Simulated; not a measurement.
# Calculated records

```xyz
6
Lattice="3.573 0.000 0.000 -1.787 3.095 0.000 0.000 0.000 28.060" Properties=species:S:1:pos:R:3 subject="Stack of 1T-MnBr2 under 2H-WTe2, shifted by two thirds of the diagonal in a perpendicular field" method="plane-wave DFT, LDA+U, built-in PAW (and 2 further levels or steps)" program="unnamed code" settings_of_one_run="cutoff 420 eV, 18×18×1 k-mesh, smearing width 0.02585 eV, collinear spin, 2 layers, stack of 1T-MnBr2 under 2H-WTe2, shifted by two thirds of the diagonal, PAW set soft 2, Hubbard terms Mn d U_eff 2 eV, starting moments 0.11 4.35 0.11 0 0 0 μB" cost="11 runs, 15 min in all on 4 threads of Intel Xeon Platinum 8488C (Sapphire Rapids), shared host (the runs of this entry)" notes="The run is spin-polarised, with a total moment of 5.00 μB a cell (absolute 5.00). The program’s warnings: xc potential rough in thin density. Semilocal functionals give gaps that are too small, and excitons are not included. Spin-orbit coupling is left out, which matters for the bands of elements this heavy." gap_without_field="0.544 eV" ionisation_energy_upper_face="5.08 eV" electron_affinity_upper_face="4.53 eV" step_between_the_vacuum_levels="0.155 eV" equivalent_conductor_thickness_atoms_held="11.1 Å" equivalent_conductor_thickness_atoms_relaxed="11.3 Å"
Br    1.787    1.032    9.000
Mn    0.000    0.000   10.583
Br    0.000    2.063   12.171
Te    0.000    0.000   15.537
W     1.787    1.032   17.298
Te    0.000    0.000   19.060
```

[Logs are printed without paths, hosts, clocks, repeated set-up lines and the standing remarks that a program may print on its own settings, such as how far it seeks lower states.]

[Hosts, paths, dates, database ids (printed as entryN), source tags and the programs' standing remarks are cut or masked in the printed files.]

[Maps of the electrostatic potential energy from the program leave out the sawtooth potential of an applied field or a dipole correction, so their vacuum need not be flat; planar profiles and work functions include it.]
